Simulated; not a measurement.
**Simulated STM of Fe monolayer on Mg(0001), started ferromagnetic**

Aim: Tersoff-Hamann images and vacuum spectra of Fe monolayer on Mg(0001), started ferromagnetic.

Method: plane-wave DFT, PBE, built-in PAW, in the first sound run; inputs show where later runs differ.

Most raw output is cut from this account.

**1. The structure**

The cell holds 10 atoms: 8 Mg and 2 Fe. Its edges and angles: a = 6.420 Å, b = 3.210 Å, c = 27.326 Å, α = 90.0°, β = 90.0°, γ = 60.0°. Vacuum lies along c.

**2. Relaxing the slab**

The structure is relaxed first, because levels and dipoles at a surface follow the positions of the outer atoms.

The input, input.yaml:

```yaml
crystal:
  lattice:
    - [6.42, 0.0, 0.0]
    - [1.605, 2.7799415461, 0.0]
    - [0.0, 0.0, 27.3262558298]
  atoms:
    - { symbol: Mg, position: [0.0, 0.0, 0.3110561525] }
    - { symbol: Mg, position: [0.5, 0.0, 0.3110561525] }
    - { symbol: Mg, position: [0.33333333, 0.66666667, 0.4064413387] }
    - { symbol: Mg, position: [0.83333333, 0.66666667, 0.4064413387] }
    - { symbol: Mg, position: [0.0, 0.0, 0.5018265248] }
    - { symbol: Mg, position: [0.5, 0.0, 0.5018265248] }
    - { symbol: Mg, position: [0.33333333, 0.66666667, 0.597211711] }
    - { symbol: Mg, position: [0.83333333, 0.66666667, 0.597211711] }
    - { symbol: Fe, position: [0.0, 0.0, 0.6889438475], spin: 3.0 }
    - { symbol: Fe, position: [0.5, 0.0, 0.6889438475], spin: 3.0 }
magnetization:
  spin_polarized: true
kpoints:
  mp_grid: { grid: [5, 10, 1] }
hamiltonian:
  xc: pbe
scf:
  occupations: { method: fermi_dirac, width: 0.1 }
  convergence: { dr2_threshold: 1.0e-08 }
efield:
  axis: 3
  dipole_correction: true
  ramp_position: 0.97
  ramp_width: 0.06
relax:
  f_tol: 0.015
  max_steps: 90
  constraints: [{ sites: [0, 1, 2, 3] }]
output:
  write_potential: true
  write_density: true
  volumetric_format: npy
```

Launch:

```sh
dft run input.yaml --threads 4 --pin off --max-ram 6144MiB --backend cpu --events-out ev --progress --plain --runs-dir out
```

The job ended after 2.3 min (4 threads of Intel Xeon Platinum 8375C at 2.90GHz (Ice Lake), shared host; peak memory 1.7 GiB; 8.5 min of CPU time).

Relaxation path:

| step | energy less that of the first step (eV) | largest force component (eV/Å) |
| --- | --- | --- |
| 1 | 0.0000 | 0.6933 |
| 2 | -0.3345 | 0.3511 |
| 3 | -0.3754 | 0.2448 |
| 4 | -0.3922 | 0.0205 |
| 5 | -0.3924 | 0.0014 |

The run keeps the 4 symmetry operations that it works with, so distortions that break them were not tested.

The atoms that moved most (Å):

| atom | dx | dy | dz | length |
| --- | --- | --- | --- | --- |
| Fe10 | 0.000 | 0.000 | -0.381 | 0.381 |
| Fe9 | 0.000 | 0.000 | -0.381 | 0.381 |
| Mg7 | 0.000 | 0.000 | 0.071 | 0.071 |
| Mg8 | 0.000 | 0.000 | 0.071 | 0.071 |
| Mg5 | 0.000 | 0.000 | 0.048 | 0.048 |
| Mg6 | 0.000 | 0.000 | 0.048 | 0.048 |

This step gave:

| Item | Value |
| --- | --- |
| energy at zero smearing | -24346.5271 eV |
| total moment | 5.800 μB |
| work function, upper face | 4.106 eV |
| work function, lower face | 3.715 eV |
| dipole along the normal | -0.03854 e·Å |
| step between the vacuum levels | 0.3908 eV |

Site moment by atom:

| atom | site moment (μB) |
| --- | --- |
| Mg1 | -0.01 |
| Mg2 | -0.01 |
| Mg3 | -0.01 |
| Mg4 | -0.01 |
| Mg5 | -0.01 |
| Mg6 | -0.01 |
| Mg7 | -0.05 |
| Mg8 | -0.05 |
| Fe9 | 3.02 |
| Fe10 | 3.02 |

The relaxation took 5 steps and lowered the energy by 0.39 eV; the largest force on the free atoms ends at 0.0014 eV/Å.

The work function of the upper face is 4.11 eV.

**3. Images and spectra**

This step: plane-wave DFT, PBE, built-in PAW; Tersoff-Hamann images.

In the Tersoff-Hamann model the current follows the density of the states between the Fermi level and the bias, at the tip's place. That density is a faint tail, so the mesh is dense, empty bands are added and converged tightly, and narrow windows give the spectrum.

The input, input.yaml:

```yaml
crystal:
  lattice:
    - [6.42, 0.0, 0.0]
    - [1.605, 2.7799415461, 0.0]
    - [0.0, 0.0, 27.3262558298]
  atoms:
    - { symbol: Mg, position: [0.0, 0.0, 0.3110561525] }
    - { symbol: Mg, position: [0.5, 0.0, 0.3110561525] }
    - { symbol: Mg, position: [0.33333333, 0.66666667, 0.4064413387] }
    - { symbol: Mg, position: [0.83333333, 0.66666667, 0.4064413387] }
    - { symbol: Mg, position: [-1.28e-08, 1.28e-08, 0.5035650019] }
    - { symbol: Mg, position: [0.4999999872, 1.28e-08, 0.5035650019] }
    - { symbol: Mg, position: [0.3333333428, 0.6666666572, 0.5998079226] }
    - { symbol: Mg, position: [0.8333333428, 0.6666666572, 0.5998079226] }
    - { symbol: Fe, position: [1.0e-09, -1.0e-09, 0.6749913809], spin: 3.0 }
    - { symbol: Fe, position: [0.500000001, -1.0e-09, 0.6749913809], spin: 3.0 }
magnetization:
  spin_polarized: true
kpoints:
  mp_grid: { grid: [12, 24, 1] }
hamiltonian:
  xc: pbe
scf:
  occupations: { method: fermi_dirac, width: 0.05 }
  convergence: { dr2_threshold: 1.0e-09 }
  n_extra_bands: 22
efield:
  axis: 3
  dipole_correction: true
  ramp_position: 0.97
  ramp_width: 0.06
output:
  band_densities:
    - { e_range: [-0.2, 0] }
    - { e_range: [-0.7, 0] }
    - { e_range: [-1.5, 0] }
    - { e_range: [0, 0.2] }
    - { e_range: [0, 0.7] }
    - { e_range: [0, 1.5] }
    - { e_range: [-2.0, -1.8] }
    - { e_range: [-1.8, -1.6] }
    - { e_range: [-1.6, -1.4] }
    - { e_range: [-1.4, -1.2] }
    - { e_range: [-1.2, -1.0] }
    - { e_range: [-1.0, -0.8] }
    - { e_range: [-0.8, -0.6] }
    - { e_range: [-0.6, -0.4] }
    - { e_range: [-0.4, -0.2] }
    - { e_range: [0.2, 0.4] }
    - { e_range: [0.4, 0.6] }
    - { e_range: [0.6, 0.8] }
    - { e_range: [0.8, 1.0] }
    - { e_range: [1.0, 1.2] }
    - { e_range: [1.2, 1.4] }
    - { e_range: [1.4, 1.6] }
    - { e_range: [1.6, 1.8] }
    - { e_range: [1.8, 2.0] }
  band_residual_tolerance: 0.0001
  dos: { projected: true, e_range: [-5, 4] }
  write_potential: true
  write_density: true
  volumetric_format: npy
```

Elapsed: 3.5 min, on 4 threads; peak memory 5.9 GiB; 13 min of CPU time.

Numbers from this step:

| Item | Value |
| --- | --- |
| energy at zero smearing | -24346.5151 eV |
| total moment | 6.036 μB |
| work function, upper face | 4.062 eV |
| work function, lower face | 3.736 eV |
| dipole along the normal | -0.03210 e·Å |
| decay constant at -0.2 V | 1.086 Å⁻¹ |
| decay constant at -0.7 V | 1.078 Å⁻¹ |
| decay constant at -1.5 V | 1.102 Å⁻¹ |
| decay constant at +0.2 V | 1.002 Å⁻¹ |
| decay constant at +0.7 V | 1.020 Å⁻¹ |
| decay constant at +1.5 V | 0.9602 Å⁻¹ |
| step between the vacuum levels | 0.3254 eV |

Tip height over the top atom over a1 and a2. Constant current at the density 1.259e-03 e/Å^3, sample bias +0.2 V.

Ten even steps from '0' (2.489 Å) to '9' (2.522 Å):
```
99753111368998631113579
99753101357998632012468
88763101246888642001367
78753100135787642001356
67653100124677642000235
56653100013566532000134
45543100012345432000023
33433100001334332000012
23332100001223321000001
12222100000122221000001
11111100000111111100001
10000111111110001111111
10000011111100000111111
10000011222110000112221
21000012333210000122332
32000012344321000123443
42100013455431000123554
53200013466542100124566
64310013567653100124676
76320013578764200124678
87421013578875310124688
98631013579986420124689
98642112479997421124689
99742112468997531113689
```
Columns: a1 from 0 to 0.978; rows upwards: a2 from 0 to 0.958.

Tip height over the top atom over a1 and a2. Constant current at the density 2.162e-04 e/Å^3, sample bias +1.5 V.

Values in Å, 12 rows by 16 columns, each cell a mean:
```
4.012 4.010 4.004 3.999 3.996 3.999 4.004 4.011 4.013 4.009 4.004 3.998 3.996 3.999 4.006 4.011
4.010 4.010 4.005 4.000 3.996 3.997 4.001 4.007 4.010 4.009 4.004 3.999 3.996 3.997 4.003 4.008
4.006 4.007 4.004 3.999 3.995 3.995 3.998 4.003 4.006 4.007 4.004 3.999 3.996 3.996 3.999 4.003
4.001 4.003 4.002 3.999 3.996 3.994 3.995 3.999 4.001 4.003 4.001 3.998 3.995 3.994 3.996 3.999
3.998 3.999 3.998 3.997 3.996 3.995 3.995 3.996 3.998 3.999 3.998 3.997 3.996 3.995 3.995 3.996
3.996 3.996 3.996 3.996 3.996 3.996 3.995 3.996 3.996 3.995 3.996 3.996 3.996 3.995 3.995 3.996
3.996 3.994 3.993 3.994 3.996 3.997 3.998 3.997 3.996 3.994 3.993 3.994 3.996 3.997 3.998 3.997
3.998 3.995 3.993 3.993 3.996 3.999 4.001 4.001 3.998 3.994 3.992 3.993 3.996 4.000 4.001 4.000
4.002 3.998 3.994 3.993 3.996 4.001 4.004 4.005 4.002 3.997 3.993 3.993 3.996 4.001 4.005 4.005
4.007 4.002 3.996 3.993 3.996 4.002 4.007 4.009 4.006 4.000 3.996 3.994 3.997 4.002 4.007 4.009
4.011 4.006 3.999 3.995 3.996 4.001 4.007 4.011 4.010 4.005 3.998 3.995 3.996 4.002 4.009 4.011
4.013 4.009 4.002 3.997 3.996 4.000 4.006 4.012 4.013 4.008 4.001 3.997 3.996 4.001 4.008 4.012
```
Columns: a1 from 0 to 0.978; rows upwards: a2 from 0 to 0.958.

Tip height over the top atom over a1 and a2. Constant current at the density 5.900e-05 e/Å^3, sample bias -0.7 V.

Ten even steps from '0' (3.991 Å) to '9' (4.011 Å):
```
99764222468998642224679
99764222467998642223579
99764211256898642112468
78764200246787642001357
67764200025677642000246
66664200024667642000135
56654200012566642000024
45654200002456542000023
35554200002345542100012
24554210001245542100002
24444220001234442200002
23444221001234443220012
23444322222223443222222
23344332222233443322222
33444443333334444433333
44444444444444444444444
55444445555554444445555
65444445666655444456666
66544445677765444456677
76644345678776543456788
97654345679976543456799
98654335679997543346799
99754224679997643245799
99764223579998642235689
```
Columns: a1 from 0 to 0.978; rows upwards: a2 from 0 to 0.958.

Tip height over the top atom over a1 and a2. Constant current at the density 1.817e-03 e/Å^3, sample bias -1.5 V, tip polarisation 0.4 along the up spin.

Values in Å, 12 rows by 16 columns, each cell a mean:
```
2.57 2.56 2.52 2.49 2.47 2.49 2.52 2.56 2.57 2.55 2.52 2.48 2.47 2.49 2.53 2.56
2.55 2.55 2.52 2.49 2.47 2.47 2.50 2.54 2.55 2.55 2.52 2.48 2.47 2.47 2.51 2.54
2.53 2.54 2.52 2.49 2.46 2.46 2.48 2.51 2.53 2.53 2.52 2.48 2.46 2.46 2.49 2.51
2.51 2.52 2.51 2.49 2.46 2.45 2.46 2.49 2.51 2.52 2.51 2.48 2.46 2.45 2.47 2.49
2.49 2.50 2.49 2.48 2.47 2.46 2.46 2.47 2.49 2.50 2.49 2.48 2.46 2.46 2.46 2.47
2.47 2.48 2.48 2.48 2.47 2.46 2.46 2.47 2.48 2.48 2.48 2.48 2.47 2.46 2.46 2.47
2.48 2.47 2.47 2.47 2.48 2.48 2.48 2.48 2.48 2.47 2.47 2.47 2.48 2.48 2.48 2.48
2.49 2.48 2.47 2.47 2.48 2.49 2.50 2.50 2.49 2.48 2.47 2.47 2.48 2.49 2.50 2.50
2.51 2.49 2.48 2.47 2.48 2.51 2.52 2.52 2.51 2.49 2.47 2.47 2.49 2.51 2.52 2.52
2.54 2.51 2.49 2.47 2.48 2.51 2.54 2.55 2.54 2.51 2.48 2.47 2.49 2.52 2.54 2.55
2.56 2.53 2.50 2.48 2.48 2.51 2.54 2.56 2.56 2.53 2.49 2.48 2.49 2.51 2.55 2.56
2.57 2.55 2.51 2.48 2.48 2.50 2.53 2.56 2.57 2.54 2.51 2.48 2.48 2.50 2.54 2.57
```
Columns: a1 from 0 to 0.978; rows upwards: a2 from 0 to 0.958.

Density over a1 and a2. Constant height 4 Å over the top atom, sample bias -0.2 V.

Ten even steps from '_' (3.52 × 1e-5 e/Å³) to '@' (3.61 × 1e-5 e/Å³):
```
@@@@%%++--::::::==**%%@@@@%%**==::::::--**%%@@
@@@@%%**--::..::--++##@@@@%%**==::....--++##@@
%%@@%%**--::....::==**%%@@%%**==::....::==**%%
##%%##**==::..__::--++##%%%%**==::..__..--++##
**####**==::____..::==**####**==::..____::==**
++****++--::______::--++******==::..____..--++
==****++--::______..--==++**++==::..____..::==
==++++==--::________::--==++++==::..______..--
--======--::..______..--======--::..______..::
::--====--::..______..::--====--::..______..::
::--------::....____..::--------::....____..::
::::------::::........::::------::::........::
::::------::::::....::::::::----::::::::..::::
::::::::::::::::::::::::::::::::::::::::::::::
----::::::::--------------::::::::------------
==----::::------========----::::::----========
====----::----==++++++++==----::::--====++++++
++++----::----==++******++==--::::--==++******
**++==--::----==**######**==----::--==++**####
##**++----::--==**##%%%%##++==--::--==++##%%%%
%%##**==--::--==**##%%%%##**==--::--==++##%%@@
@@%%**==--::--==**##@@@@%%##++--::::--++##@@@@
@@@@##++--::::--++##@@@@@@##++--::::--++##@@@@
@@@@##++--::::--++##@@@@@@%%**==::::--==**%%@@
```
Columns: a1 from 0 to 0.978; rows upwards: a2 from 0 to 0.958.

Table of local density of states 4 A over the top atom by energy, zero at the Fermi level; values in e/(Å³ eV):

| energy (eV) | mean over the cell | over the first top atom | over the second top atom | over Fe (atom 9) |
| --- | --- | --- | --- | --- |
| -1.90 | 7.2e-6 | 7.6e-6 | 7.6e-6 | 7.6e-6 |
| -1.70 | 2.1e-5 | 2.2e-5 | 2.2e-5 | 2.2e-5 |
| -1.50 | 1.9e-5 | 1.9e-5 | 1.9e-5 | 1.9e-5 |
| -1.30 | 1.8e-5 | 1.8e-5 | 1.8e-5 | 1.8e-5 |
| -1.10 | 1.6e-5 | 1.7e-5 | 1.7e-5 | 1.7e-5 |
| -0.90 | 9.3e-6 | 9.1e-6 | 9.1e-6 | 9.1e-6 |
| -0.70 | 1.6e-5 | 1.6e-5 | 1.6e-5 | 1.6e-5 |
| -0.50 | 2.7e-5 | 2.8e-5 | 2.8e-5 | 2.8e-5 |
| -0.30 | 8.3e-5 | 8.7e-5 | 8.7e-5 | 8.7e-5 |
| -0.10 | 1.8e-4 | 1.8e-4 | 1.8e-4 | 1.8e-4 |
| 0.10 | 3.5e-4 | 3.5e-4 | 3.5e-4 | 3.5e-4 |
| 0.30 | 7.3e-5 | 7.0e-5 | 7.0e-5 | 7.0e-5 |
| 0.50 | 7.6e-5 | 8.0e-5 | 8.0e-5 | 8.0e-5 |
| 0.70 | 4.9e-5 | 5.3e-5 | 5.3e-5 | 5.3e-5 |
| 0.90 | 1.2e-4 | 1.3e-4 | 1.3e-4 | 1.3e-4 |
| 1.10 | 1.1e-4 | 1.2e-4 | 1.2e-4 | 1.2e-4 |
| 1.30 | 1.3e-4 | 1.3e-4 | 1.3e-4 | 1.3e-4 |
| 1.50 | 3.4e-4 | 3.6e-4 | 3.6e-4 | 3.6e-4 |
| 1.70 | 3.6e-4 | 3.7e-4 | 3.7e-4 | 3.7e-4 |
| 1.90 | 3.5e-4 | 3.7e-4 | 3.7e-4 | 3.7e-4 |

Spin polarisation of the vacuum states at 4 A against energy, zero at the Fermi level:

| energy (eV) | mean over the cell | over the first top atom | over the second top atom | over Fe (atom 9) |
| --- | --- | --- | --- | --- |
| -1.90 | -0.130 | -0.0903 | -0.0905 | -0.0903 |
| -1.70 | 0.528 | 0.539 | 0.539 | 0.539 |
| -1.50 | 0.433 | 0.441 | 0.441 | 0.441 |
| -1.30 | 0.407 | 0.435 | 0.435 | 0.435 |
| -1.10 | 0.353 | 0.378 | 0.377 | 0.378 |
| -0.90 | 0.0844 | 0.140 | 0.140 | 0.140 |
| -0.70 | 0.417 | 0.472 | 0.472 | 0.472 |
| -0.50 | 0.845 | 0.825 | 0.826 | 0.825 |
| -0.30 | 0.622 | 0.595 | 0.595 | 0.595 |
| -0.10 | -0.248 | -0.243 | -0.243 | -0.243 |
| 0.10 | -0.862 | -0.856 | -0.856 | -0.856 |
| 0.30 | 0.662 | 0.779 | 0.778 | 0.779 |
| 0.50 | 0.769 | 0.762 | 0.762 | 0.762 |
| 0.70 | 0.691 | 0.627 | 0.627 | 0.627 |
| 0.90 | 0.305 | 0.291 | 0.291 | 0.291 |
| 1.10 | -0.0687 | -0.0722 | -0.0722 | -0.0722 |
| 1.30 | 0.0465 | 0.0337 | 0.0338 | 0.0337 |
| 1.50 | 0.177 | 0.175 | 0.175 | 0.175 |
| 1.70 | -0.134 | -0.140 | -0.140 | -0.140 |
| 1.90 | -0.185 | -0.182 | -0.182 | -0.182 |

States from -1.5 to 0 eV. Table of planar mean of the window's density by height over the top atom:

| height over the top atom (Å) | planar mean of the window's density (e/Å³) |
| --- | --- |
| 1.50 | 0.0129 |
| 1.75 | 0.00813 |
| 2.00 | 0.00498 |
| 2.25 | 0.00301 |
| 2.50 | 0.00179 |
| 2.75 | 0.00106 |
| 3.00 | 6.3e-4 |
| 3.25 | 3.7e-4 |
| 3.50 | 2.1e-4 |
| 3.75 | 1.2e-4 |
| 4.00 | 7.1e-5 |
| 4.25 | 4.1e-5 |
| 4.50 | 2.3e-5 |
| 4.75 | 1.3e-5 |
| 5.00 | 7.6e-6 |
| 5.25 | 4.3e-6 |
| 5.50 | 2.5e-6 |
| 5.75 | 1.4e-6 |
| 6.00 | 7.9e-7 |
| 6.25 | 4.5e-7 |
| 6.50 | 2.5e-7 |
| 6.75 | 1.4e-7 |
| 7.00 | 8.1e-8 |

Projected DOS per atom over height of the atomic layer and energy from the Fermi level. Layers: Mg2 Mg2 Mg2 Mg2 Fe2 from below.

Values in states/eV, 22 rows by 5 columns, each cell a mean:
```
0.06 0.05 0.06 0.09 0.19
0.07 0.06 0.07 0.08 0.22
0.05 0.05 0.07 0.10 0.24
0.09 0.08 0.10 0.10 0.23
0.12 0.07 0.09 0.08 0.28
0.10 0.10 0.10 0.11 0.41
0.10 0.14 0.13 0.14 0.83
0.17 0.13 0.09 0.12 2.08
0.21 0.14 0.13 0.13 2.52
0.12 0.10 0.16 0.14 2.88
0.13 0.13 0.11 0.14 1.82
0.21 0.21 0.19 0.16 1.41
0.24 0.25 0.24 0.22 0.82
0.32 0.25 0.24 0.26 0.72
0.32 0.30 0.25 0.20 1.43
0.32 0.28 0.28 0.16 4.68
0.32 0.29 0.30 0.18 4.14
0.31 0.28 0.26 0.23 2.15
0.31 0.28 0.28 0.27 0.58
0.24 0.22 0.28 0.25 0.26
0.22 0.21 0.26 0.24 0.19
0.23 0.21 0.28 0.24 0.18
```
Columns: height of the atomic layer (Å) from 8.5 to 18.4 (not evenly spaced); rows upwards: energy from the Fermi level (eV) from -4.97 to 3.92.

Site moment by atom:

| atom | site moment (μB) |
| --- | --- |
| Mg1 | 0.00 |
| Mg2 | 0.00 |
| Mg3 | 0.00 |
| Mg4 | 0.00 |
| Mg5 | 0.00 |
| Mg6 | 0.00 |
| Mg7 | -0.04 |
| Mg8 | -0.04 |
| Fe9 | 3.04 |
| Fe10 | 3.04 |

Spin density in the ca plane at fractional y = 0.000, with atoms of Mg and Fe within 0.2 Å of it.

Ten even steps from '0' (0.0 e/Å³) to '9' (5.7 e/Å³), each cell a mean:
```
00000000000000000000000046200000000000000000
00000000000000000000000001000000000000000000
00000000000000000000000000000000000000000000
00000000000000000000000000000000000000000000
00000000000000000000000000000000000000000000
00000000000000000000000000000000000000000000
00000000000000000000000001000000000000000000
00000000000000000000000046200000000000000000
00000000000000000000000169300000000000000000
00000000000000000000000023100000000000000000
00000000000000000000000000000000000000000000
00000000000000000000000000000000000000000000
00000000000000000000000000000000000000000000
00000000000000000000000000000000000000000000
00000000000000000000000000000000000000000000
00000000000000000000000023100000000000000000
00000000000000000000000169300000000000000000
```
Columns run along c (16.0 Å, from fractional 0.34 to 0.93 of the cell), rows up along a (6.4 Å). Atoms in or near the plane, at fractional coordinates: Mg at (0.50, 0.00), Mg at (0.50, 0.50), Fe at (0.67, 0.00), Fe at (0.67, 0.50).

Band density in the ca plane at fractional y = 0.000, with atoms of Mg and Fe within 0.2 Å of it.

Values in Å⁻³, 9 rows by 16 columns, each cell a mean:
```
0.00 0.01 0.01 0.00 0.00 0.00 0.00 0.01 0.07 0.18 0.01 0.00 0.00 0.00 0.00 0.00
0.00 0.00 0.00 0.00 0.00 0.00 0.00 0.00 0.01 0.01 0.01 0.00 0.00 0.00 0.00 0.00
0.00 0.00 0.00 0.00 0.00 0.00 0.00 0.00 0.01 0.01 0.01 0.00 0.00 0.00 0.00 0.00
0.00 0.01 0.01 0.00 0.00 0.00 0.00 0.01 0.04 0.10 0.01 0.00 0.00 0.00 0.00 0.00
0.00 0.01 0.01 0.00 0.00 0.00 0.00 0.01 0.14 0.37 0.02 0.00 0.00 0.00 0.00 0.00
0.00 0.01 0.01 0.00 0.00 0.00 0.00 0.00 0.02 0.05 0.01 0.00 0.00 0.00 0.00 0.00
0.00 0.00 0.00 0.00 0.00 0.00 0.00 0.00 0.01 0.01 0.01 0.00 0.00 0.00 0.00 0.00
0.00 0.00 0.00 0.00 0.00 0.00 0.00 0.00 0.01 0.02 0.01 0.00 0.00 0.00 0.00 0.00
0.00 0.01 0.01 0.00 0.00 0.00 0.00 0.01 0.12 0.31 0.02 0.00 0.00 0.00 0.00 0.00
```
Columns run along c (16.0 Å, from fractional 0.34 to 0.93 of the cell), rows up along a (6.4 Å). Atoms in or near the plane, at fractional coordinates: Mg at (0.50, 0.00), Mg at (0.50, 0.50), Fe at (0.67, 0.00), Fe at (0.67, 0.50).

Band density in the ca plane at fractional y = 0.000, with atoms of Mg and Fe within 0.2 Å of it.

Ten steps, logarithmic in the rise over the least value, from '0' (0.0 Å⁻³) to '9' (2.0 Å⁻³), each cell a mean:
```
11111111110010011111123588742100000000000000
11111111110000111111122345321000000000000000
11111111111111111111111222211000000000000000
11111011111111111000111111111000000000000000
11111011111111111000111111111000000000000000
11111111111111111111111222211000000000000000
11111111110000111111122355421100000000000000
11111111110010011111123589742100000000000000
01111111110010011111224699852100000000000000
11111111110000111111123467532100000000000000
11111111111001111111112234221000000000000000
11111111111111111101111122111000000000000000
11110011111111111000111111111000000000000000
11111111111111111101111122111000000000000000
11111111111001111111112234221000000000000000
11111111110000111111123467532100000000000000
01111111110010011111224699852100000000000000
```
Columns run along c (16.0 Å, from fractional 0.34 to 0.93 of the cell), rows up along a (6.4 Å). Atoms in or near the plane, at fractional coordinates: Mg at (0.50, 0.00), Mg at (0.50, 0.50), Fe at (0.67, 0.00), Fe at (0.67, 0.50).

By hand: a state at energy E under a flat barrier decays with κ = 0.512 √(barrier in eV) Å⁻¹. For the window at +0.2 V the mean barrier is 4.06 − (+0.10) = 3.96 eV, so κ = 1.02 Å⁻¹ for states at the zone centre; the fit gives 1.00 Å⁻¹. The two agree.

Over the biases and setpoints the corrugation runs from 0.0047 to 0.14 Å.

(Part 1 of 2 ends here.)

[Logs are printed without paths, hosts, clocks, repeated set-up lines and the standing remarks that a program may print on its own settings, such as how far it seeks lower states.]

[Hosts, paths, dates, database ids (printed as entryN), source tags and the programs' standing remarks are cut or masked in the printed files.]
